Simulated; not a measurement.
# Random alloy of the diamond Si-Ge line, x = 0.625 (64 atoms): from LDA to hybrid functionals, part 3 of 3

What does exact exchange change in random alloy of the diamond Si-Ge line, x = 0.625 (64 atoms)?

Kohn-Sham DFT, PBE, PAW (set soft_2), plane waves.

The cell: 40 Ge and 24 Si. The host structure and its lattice constant were typed by rule, without a check against the phase diagram. Only the Γ point is sampled, in a cell whose shortest periodic width is 11 Å.

So far. Step 8 (Functional B3LYP): Forces differ from the reference by 22 meV/Å r.m.s., 5.8 % of their size; the pressure by +0.53 GPa and the gap by +1.1 eV. It took 7.2 min and 26 cycles; the reference's time can't be set against it, since the two runs asked for unlike analyses. Step 9 (Another setting: basis.ecutwfc = "600 eV" and …): Forces differ from the reference by 0.047 meV/Å r.m.s., 0.013 % of their size; the energy by -0.80 meV/atom.

## (10) What each setting buys

Each row is set against the plane-wave reference (Kohn-Sham DFT, PBE, PAW (set soft_2), plane waves; r.m.s. force component 0.373 eV/Å). Energies are set beside the reference only for runs with its functional, potentials and electron count. Times are for 4 threads of Arm Neoverse V1, shared host. The reference's time includes grids, which some other runs skip.

| run | Δ force, r.m.s. (meV/Å) | share of r.m.s. force (%) | Δ energy (meV/atom) | Δ pressure (GPa) | Δ gap (eV) | cycles | time | host memory (GiB) |
| --- | --- | --- | --- | --- | --- | --- | --- | --- |
| reference | - | - | - | - | - | 9 | 25 s | 1.9 |
| functional HSE06 | 24.1 | 6.46 | - | -2.15 | 0.700 | 26 | 7.2 min | 4.4 |
| functional r2SCAN (500 eV) | 28.3 | 7.59 | - | -2.40 | 0.274 | 8 | 64 s | 4.2 |
| functional LDA | 51.5 | 13.8 | - | -4.25 | -0.146 | 9 | 26 s | 1.7 |
| functional PBE0 | 26.0 | 6.97 | - | -2.37 | 1.37 | 26 | 7.3 min | 4.4 |
| functional PBEsol | 32.3 | 8.67 | - | -2.48 | -0.076 | 9 | 23 s | 1.8 |
| functional B3LYP | 21.8 | 5.84 | - | 0.531 | 1.10 | 26 | 7.2 min | 4.3 |
| basis.ecutwfc = "600 eV" and scf.convergence.dr2_threshold = 1e-09 | 0.047 | 0.0126 | -0.802 | 0.0018 | 1.0e-4 | 11 | 43 s | 2.9 |

## (11) The reference in detail

With the settings judged, the reference run is read for its physics.

Length of the force by element:

| element | coordination | atoms | mean length of the force (eV/Å) | spread | least | most |
| --- | --- | --- | --- | --- | --- | --- |
| Ge | all | 40 | 0.563 | 0.273 | 0.0668 | 1.13 |
| Si | all | 24 | 0.640 | 0.223 | 0.201 | 1.05 |

Löwdin charges by element (they lack the spilled electrons, 0.025 e an atom on average):

| element | coordination | atoms | mean charge (e) | spread | least | most |
| --- | --- | --- | --- | --- | --- | --- |
| Ge | all | 40 | -6.0e-4 | 0.0186 | -0.0392 | 0.035 |
| Si | all | 24 | 0.0681 | 0.0189 | 0.0379 | 0.101 |

Charge against the make-up of the first shell:

| Si neighbours of Ge | atoms | mean charge (e) |
| --- | --- | --- |
| 0 | 6 | 0.029 |
| 1 | 16 | 0.007 |
| 2 | 12 | -0.011 |
| 3 | 6 | -0.031 |

States in the cell by windows of 1 eV, zero at the Fermi level; the larger projections on atomic orbitals stand beside the total:

| from (eV) | to (eV) | total | Ge p | Si p | Ge s | Si s |
| --- | --- | --- | --- | --- | --- | --- |
| -18 | -13 | 0.0 | 0.0 | 0.0 | 0.0 | 0.0 |
| -13 | -12 | 2.0 | 0.0 | 0.0 | 1.5 | 0.5 |
| -12 | -11 | 12.6 | 2.0 | 1.1 | 7.5 | 1.9 |
| -11 | -10 | 31.4 | 5.3 | 2.8 | 15.4 | 7.7 |
| -10 | -9 | 0.1 | 0.0 | 0.0 | 0.1 | 0.0 |
| -9 | -8 | 35.9 | 8.0 | 4.6 | 14.2 | 8.9 |
| -8 | -7 | 8.0 | 3.2 | 2.0 | 1.5 | 1.3 |
| -7 | -6 | 23.4 | 7.1 | 4.2 | 6.8 | 5.2 |
| -6 | -5 | 0.6 | 0.2 | 0.1 | 0.1 | 0.2 |
| -5 | -4 | 30.4 | 14.7 | 8.7 | 3.9 | 2.9 |
| -4 | -3 | 41.5 | 24.6 | 15.5 | 0.6 | 0.5 |
| -3 | -2 | 24.0 | 14.4 | 9.4 | 0.0 | 0.0 |
| -2 | -1 | 40.1 | 25.1 | 14.6 | 0.0 | 0.0 |
| -1 | 0 | 6.0 | 3.8 | 2.0 | 0.0 | 0.0 |
| 0 | 1 | 33.9 | 10.6 | 7.5 | 8.5 | 4.8 |
| 1 | 2 | 22.8 | 8.6 | 6.3 | 3.7 | 2.3 |
| 2 | 3 | 19.2 | 7.1 | 4.6 | 2.2 | 1.8 |

The curve was stored every 0.10 eV, coarse against its broadening of 0.08 eV, so these counts are rough.

Between -25 and -18 eV lie 400 more states.

The levels nearest the highest filled one (over half full), pooled over k-points and spins:

| level less the highest filled one (eV) | occupation |
| --- | --- |
| -1.28 | 2 |
| -1.27 | 2 |
| -1.24 | 2 |
| -0.0651 | 2 |
| -0.0363 | 2 |
| 0 | 2 |
| 0.406 | 0 |
| 0.434 | 0 |
| 0.489 | 0 |
| 0.522 | 0 |
| 0.674 | 0 |
| 0.704 | 0 |

Valence density in the ac plane at fractional y = 0.001, with atoms of Ge and Si within 0.2 Å of it. It is the smooth field of the valence electrons, not physical close to the nuclei.

Ten steps, logarithmic in the rise over the least value, from '0' (0 e/Å³) to '9' (34 e/Å³), each cell a mean:
```
85210000000001378521000000000137
32110000000001122210000000000112
10000000000000000000000000000001
00000011111000000000001111100000
00000124431100000000012443110000
00000148962100000000014896210000
00000137852100000000013785210000
00000112221000000000011222100000
00000000000000000000000000000000
11100000000000111110000000000011
11110000000001244311000000000111
01110000000001489621000000000110
01110000000001378521000000000111
11100000000001122210000000000111
00000000000000000000000000000000
00000011111000000000001111100000
00000124531100000000012453110000
00000148962100000000014896210000
00000137852100000000013785210000
00000112221000000000011222100000
00000000000000000000000000000000
11100000000000111110000000000011
43110000000001245311000000000123
96210000000001489721000000000148
```
Columns run along a (11.3 Å), rows up along c (11.3 Å). Atoms in or near the plane, at fractional coordinates: Ge at (0.00, 0.00), Ge at (0.25, 0.25), Si at (0.00, 0.50), Ge at (0.25, 0.75), Ge at (0.50, 0.00), Ge at (0.75, 0.25), Ge at (0.50, 0.50), Ge at (0.75, 0.75).

Electrostatic potential energy in the ac plane at fractional y = 0.001, with atoms of Ge and Si within 0.2 Å of it. With pseudopotentials it is smooth inside the atoms' cores, unlike the true potential.

Ten even steps from '_' (-33 eV) to '@' (11 eV), each cell a mean:
```
__..++%%@@@@@@@@@@@@@@@@@@##--..__..++%%@@@@@@@@@@@@@@@@@@##--__
==++##@@@@@@@@@@@@@@@@@@@@%%##++==**%%@@@@@@@@@@@@@@@@@@@@%%**==
%%@@@@@@@@@@@@@@@@@@@@@@@@@@@@@@@@@@@@@@@@@@@@@@@@@@@@@@@@@@@@%%
@@@@@@@@@@@@%%%%##%%@@@@@@@@@@@@@@@@@@@@@@@@%%####%%@@@@@@@@@@@@
@@@@@@@@@@%%++--::--**%%@@@@@@@@@@@@@@@@@@%%++::::==##@@@@@@@@@@
@@@@@@@@@@##::____..==%%@@@@@@@@@@@@@@@@@@**::____..==%%@@@@@@@@
@@@@@@@@@@##--..__..++%%@@@@@@@@@@@@@@@@@@##--____..++%%@@@@@@@@
@@@@@@@@@@%%##++==++%%@@@@@@@@@@@@@@@@@@@@%%##====**%%@@@@@@@@@@
@@@@@@@@@@@@@@@@@@@@@@@@@@@@@@@@@@@@@@@@@@@@@@@@@@@@@@@@@@@@@@@@
%%%%@@@@@@@@@@@@@@@@@@@@@@@@%%%%##%%@@@@@@@@@@@@@@@@@@@@@@@@%%%%
..==##@@@@@@@@@@@@@@@@@@@@%%++--::==##@@@@@@@@@@@@@@@@@@@@%%++::
____==%%@@@@@@@@@@@@@@@@@@**::____..==%%@@@@@@@@@@@@@@@@@@##..__
____++%%@@@@@@@@@@@@@@@@@@##--____..++%%@@@@@@@@@@@@@@@@@@##::__
==**%%@@@@@@@@@@@@@@@@@@@@%%##++==**%%@@@@@@@@@@@@@@@@@@@@%%##++
@@@@@@@@@@@@@@@@@@@@@@@@@@@@@@@@%%@@@@@@@@@@@@@@@@@@@@@@@@@@@@@@
@@@@@@@@@@@@%%%%##%%@@@@@@@@@@@@@@@@@@@@@@@@%%%%##%%@@@@@@@@@@@@
@@@@@@@@@@%%++::::--**%%@@@@@@@@@@@@@@@@@@%%++::::--##@@@@@@@@@@
@@@@@@@@@@**::____..==%%@@@@@@@@@@@@@@@@@@**::____..==%%@@@@@@@@
@@@@@@@@@@##--..__..++%%@@@@@@@@@@@@@@@@@@##--____..++%%@@@@@@@@
@@@@@@@@@@%%##++==**%%@@@@@@@@@@@@@@@@@@@@%%##++==**%%@@@@@@@@@@
@@@@@@@@@@@@@@@@%%@@@@@@@@@@@@@@@@@@@@@@@@@@@@@@%%@@@@@@@@@@@@@@
%%%%@@@@@@@@@@@@@@@@@@@@@@@@%%####%%%%@@@@@@@@@@@@@@@@@@@@@@%%%%
::==##@@@@@@@@@@@@@@@@@@@@%%++::::--**%%@@@@@@@@@@@@@@@@@@%%++--
__..==%%@@@@@@@@@@@@@@@@@@##::______==%%@@@@@@@@@@@@@@@@@@**::__
```
Columns run along a (11.3 Å; values clipped at the 3rd and 97th percentile), rows up along c (11.3 Å). Atoms in or near the plane, at fractional coordinates: Ge at (0.00, 0.00), Ge at (0.25, 0.25), Si at (0.00, 0.50), Ge at (0.25, 0.75), Ge at (0.50, 0.00), Ge at (0.75, 0.25), Ge at (0.50, 0.50), Ge at (0.75, 0.75).

Mean Löwdin charges: Ge -0.00, Si +0.07 e. Charges this small depend on the projection, at times even in sign. The charge on Ge changes by -0.020 e for each Si neighbour that takes the place of another kind, on average. The largest share in the top eV of filled states is Ge p (65 % of the projected weight), and in the lowest eV of empty states Ge p (34 % of the projected weight).

## (12) Structure statistics

These statistics describe the geometry on which the runs were made.

Density 4.12 g/cm³, 22.56 Å³ an atom.

g(r), total and by pair (bins of 0.1 Å):

| r (Å) | total | Ge-Ge | Ge-Si | Si-Si |
| --- | --- | --- | --- | --- |
| 2.25 | 0.00 | 0.00 | 0.00 | 0.00 |
| 2.35 | 0.80 | 0.51 | 1.06 | 0.71 |
| 2.45 | 10.80 | 11.50 | 10.20 | 11.30 |
| 2.55 | 0.35 | 0.23 | 0.38 | 0.63 |
| 2.65 | 0.00 | 0.00 | 0.00 | 0.00 |
| 2.75 | 0.00 | 0.00 | 0.00 | 0.00 |
| 2.85 | 0.00 | 0.00 | 0.00 | 0.00 |
| 2.95 | 0.00 | 0.00 | 0.00 | 0.00 |
| 3.05 | 0.00 | 0.00 | 0.00 | 0.00 |
| 3.15 | 0.00 | 0.00 | 0.00 | 0.00 |
| 3.25 | 0.00 | 0.00 | 0.00 | 0.00 |
| 3.35 | 0.00 | 0.00 | 0.00 | 0.00 |
| 3.45 | 0.00 | 0.00 | 0.00 | 0.00 |
| 3.55 | 0.00 | 0.00 | 0.00 | 0.00 |
| 3.65 | 0.00 | 0.00 | 0.00 | 0.00 |
| 3.75 | 0.00 | 0.00 | 0.00 | 0.00 |
| 3.85 | 0.00 | 0.00 | 0.00 | 0.00 |
| 3.95 | 7.48 | 7.74 | 7.37 | 7.10 |
| 4.05 | 6.01 | 5.56 | 6.41 | 5.89 |
| 4.15 | 0.00 | 0.00 | 0.00 | 0.00 |
| 4.25 | 0.00 | 0.00 | 0.00 | 0.00 |
| 4.35 | 0.00 | 0.00 | 0.00 | 0.00 |
| 4.45 | 0.00 | 0.00 | 0.00 | 0.00 |
| 4.55 | 0.16 | 0.07 | 0.17 | 0.38 |
| 4.65 | 6.52 | 6.39 | 6.76 | 6.05 |
| 4.75 | 3.14 | 3.08 | 3.32 | 2.67 |
| 4.85 | 0.00 | 0.00 | 0.00 | 0.00 |
| 4.95 | 0.00 | 0.00 | 0.00 | 0.00 |
| 5.05 | 0.00 | 0.00 | 0.00 | 0.00 |
| 5.15 | 0.00 | 0.00 | 0.00 | 0.00 |
| 5.25 | 0.00 | 0.00 | 0.00 | 0.00 |
| 5.35 | 0.00 | 0.00 | 0.00 | 0.00 |
| 5.45 | 0.00 | 0.00 | 0.00 | 0.00 |
| 5.55 | 0.14 | 0.09 | 0.23 | 0.00 |
| 5.65 | 3.06 | 3.01 | 3.11 | 3.00 |
| 5.75 | 0.17 | 0.13 | 0.26 | 0.00 |
| 5.85 | 0.00 | 0.00 | 0.00 | 0.00 |
| 5.95 | 0.00 | 0.00 | 0.00 | 0.00 |
| 6.05 | 0.20 | 0.12 | 0.20 | 0.43 |
| 6.15 | 5.11 | 5.27 | 5.05 | 4.85 |
| 6.25 | 0.38 | 0.33 | 0.37 | 0.51 |
| 6.35 | 0.00 | 0.00 | 0.00 | 0.00 |
| 6.45 | 0.00 | 0.00 | 0.00 | 0.00 |
| 6.55 | 0.00 | 0.00 | 0.00 | 0.00 |

Bonds by pair of elements; cutoffs follow the first minimum of g(r), held within bounds set by covalent radii, and pairs that aren't listed don't count as bonded:

| pair A-B | cutoff (Å) | bonds | mean length (Å) | spread (Å) | shortest (Å) | B about A | A about B |
| --- | --- | --- | --- | --- | --- | --- | --- |
| Ge-Ge | 2.88 | 51 | 2.45 | 0.025 | 2.38 | 2.55 | 2.55 |
| Ge-Si | 2.88 | 58 | 2.45 | 0.03 | 2.39 | 1.45 | 2.42 |
| Si-Si | 2.88 | 19 | 2.45 | 0.033 | 2.36 | 1.58 | 1.58 |

How many atoms have how many bonded neighbours:

| element | mean | 4 |
| --- | --- | --- |
| Ge | 4 | 40 |
| Si | 4 | 24 |

Rings of the network by King's shortest-path rule, up to 12 atoms, one path for each pair of neighbours; H, halogens, alkali and alkaline-earth atoms are left out, and the last column divides by all other atoms, bonded or not:

| ring size (atoms) | rings | per network atom |
| --- | --- | --- |
| 6 | 128 | 2 |

For some of the pairs, g(r) has its first main peak near 2.45 Å (Ge-Ge), 2.45 Å (Ge-Si) and 2.45 Å (Si-Si). Counting bonds as in the table, all Ge atoms have 4 and all Si atoms have 4 bonded neighbours. All rings counted have 6 atoms.

A closer look about Ge46, which bears the longest force: 8 atoms, nearest first, numbered in the order of the input, with positions taken from that point.

| atom | x | y | z | distance (Å) | bonds | Löwdin charge (e) | Fx | Fy | Fz (eV/Å) |
| --- | --- | --- | --- | --- | --- | --- | --- | --- | --- |
| Ge46 | 0.00 | 0.00 | 0.00 | 0.00 | 4 | 0.00 | -0.54 | 0.92 | -0.39 |
| Ge1 | 1.38 | -1.38 | 1.35 | 2.38 | 4 | 0.04 | 0.22 | -0.12 | 0.71 |
| Si39 | -1.44 | 1.43 | 1.38 | 2.46 | 4 | 0.05 | -0.13 | 0.62 | 0.08 |
| Ge45 | -1.45 | -1.37 | -1.43 | 2.46 | 4 | 0.01 | -0.02 | 0.06 | 0.02 |
| Ge11 | 1.39 | 1.49 | -1.48 | 2.51 | 4 | 0.01 | 0.36 | -0.84 | 0.41 |
| Ge28 | 2.80 | -2.78 | 0.01 | 3.95 | 4 | 0.01 | 0.34 | -0.78 | -0.18 |
| Ge64 | -0.01 | -2.78 | -2.83 | 3.96 | 4 | 0.01 | 0.08 | -0.14 | -0.37 |
| Ge56 | -0.01 | -2.79 | 2.82 | 3.97 | 4 | -0.01 | -0.24 | -0.50 | -0.33 |

The column of bonds counts only the pairs Ge-Ge within 2.88 Å, Ge-Si within 2.88 Å, Si-Si within 2.88 Å; other neighbours, such as metal atoms beside each other in a compound, aren't counted, and periodic images can show an atom twice.

## (13) Summary of results

* free energy per atom: -2922.6360 eV/atom
* density: 4.117 g/cm³
* pressure: -0.1141 GPa
* r.m.s. force component: 0.3728 eV/Å
* gap (highest filled to lowest empty level): 0.4063 eV
* wall time of the 8 DFT runs: 25 min

In order of size, the gap is 0.260 eV (LDA), 0.330 eV (PBEsol), 0.406 eV (PBE), 0.680 eV (r2SCAN), 1.11 eV (HSE06), 1.51 eV (B3LYP) and 1.78 eV (PBE0). Among the changes of functional, dispersion, potentials or spin set against this reference, functional LDA moves the forces most, by 52 meV/Å r.m.s. (14 %). The gap changes by +0.70 eV with HSE06.

The highest filled and lowest empty levels differ by 0.406 eV at Γ alone; the mesh holds the band edges only if they fold onto it, so the gap at this level can be narrower or closed, while semilocal functionals tend to narrow gaps against experiment. Counting bonds as in the table, all Ge atoms have 4 and all Si atoms have 4 bonded neighbours.

What to keep in mind: The geometry was built by rule, was displaced at random and isn't relaxed at this level: its force components are 0.37 eV/Å r.m.s.

[Logs are printed without paths, hosts, clocks, repeated set-up lines and the standing remarks that a program may print on its own settings, such as how far it seeks lower states.]

[Hosts, paths, dates, database ids (printed as entryN), source tags and the programs' standing remarks are cut or masked in the printed files.]
